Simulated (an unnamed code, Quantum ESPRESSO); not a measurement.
**SrO (001), rock salt: a film clamped to its substrate**

A thin film takes the in-plane lattice of its substrate and is free along the normal. How do the free axis and the stress follow the misfit? The strained cell has c along the film normal; unstrained it is a = 3.6222 Å, b = 3.6222 Å, c = 5.1225 Å, α = 90.00°, β = 90.00°, γ = 90.00°, with 4 atoms.

Calculated with the unnamed code, PBEsol, PAW files of the set soft_1, cutoff 600 eV, Fermi–Dirac smearing 0.02 eV, k-mesh 8×8×6, no spin polarisation, no spin-orbit coupling.

Relaxed positions at 0 %:

```
atom       x       y       z
  Sr  0.0000  0.0000  0.0000
  Sr  0.5000  0.5000  0.5000
   O  0.0000  0.0000  0.5000
   O  0.5000  0.5000  0.0000
```

| ε∥ (%) | a (Å) | c (Å) | ε⊥ (%) | σ (GPa, tension positive) |
| --- | --- | --- | --- | --- |
| −3 | 3.5135 | 5.2103 | 1.713 | −7.64 |
| −2 | 3.5497 | 5.1796 | 1.115 | −4.75 |
| 0 | 3.6222 | 5.1225 | 0.000 | 0.00 |
| 1 | 3.6584 | 5.0959 | −0.520 | 1.93 |
| 2 | 3.6946 | 5.0706 | −1.014 | 3.61 |
| 3 | 3.7309 | 5.0466 | −1.482 | 5.06 |

**Question.** A film of this kind shows the reflection with d = c/4 at 2θ = 73.489° (Cu Kα1, λ = 1.5406 Å). What are its in-plane strain and stress?

Least squares with y = y0 + y1 ε + y2 ε² (ε in %) gives ε⊥ = 0.000 + (−0.5324) ε + (0.0129) ε² and σ = −0.01 + (2.108) ε + (−0.142) ε² GPa. The linear terms put the ratio of free to applied strain at −0.532 and the biaxial modulus at 211 GPa.

Bragg's law gives c = 4λ/(2 sin θ) = 5.1504 Å, so ε⊥ = 0.543 %. Solving the quadratic for the root near zero gives ε∥ = −1.00 % and σ = −2.25 GPa. The run was made at −1 % and its stress is −2.21 GPa.

For a cubic crystal strained in (001), ε⊥/ε∥ = −R with R = 2C12/C11, the modulus is C11 + C12 − 2C12²/C11 = C11(1 + R/2 − R²/2), so C11 = 187 GPa and C12 = 50 GPa.

The negative ε² term means that the crystal stiffens in compression and softens in tension.

The same fit over all rows at other levels or in other programs gives the strain ratio = −0.531 with PBEsol (Quantum ESPRESSO, GBRV).

Measured cost of this study's runs, whether or not they are used above (PBEsol, SrO), on shared hosts:

| program | run | atoms | k-mesh | cutoff | hardware | runs | wall time |
| --- | --- | --- | --- | --- | --- | --- | --- |
| unnamed code | cell relaxation | 2 | 9×9×9 | 600 eV | 4 threads of Arm Neoverse V2 | 1 | 1.9 s |
| unnamed code | cell relaxation and bands | 4 | 8×8×6 | 600 eV | 4 threads of Arm Neoverse V2 | 7 | 8.3 to 10 s each |

[Logs are printed without paths, hosts, clocks, repeated set-up lines and the standing remarks that a program may print on its own settings, such as how far it seeks lower states.]

[This study's Quantum ESPRESSO runs used version 7.5.]
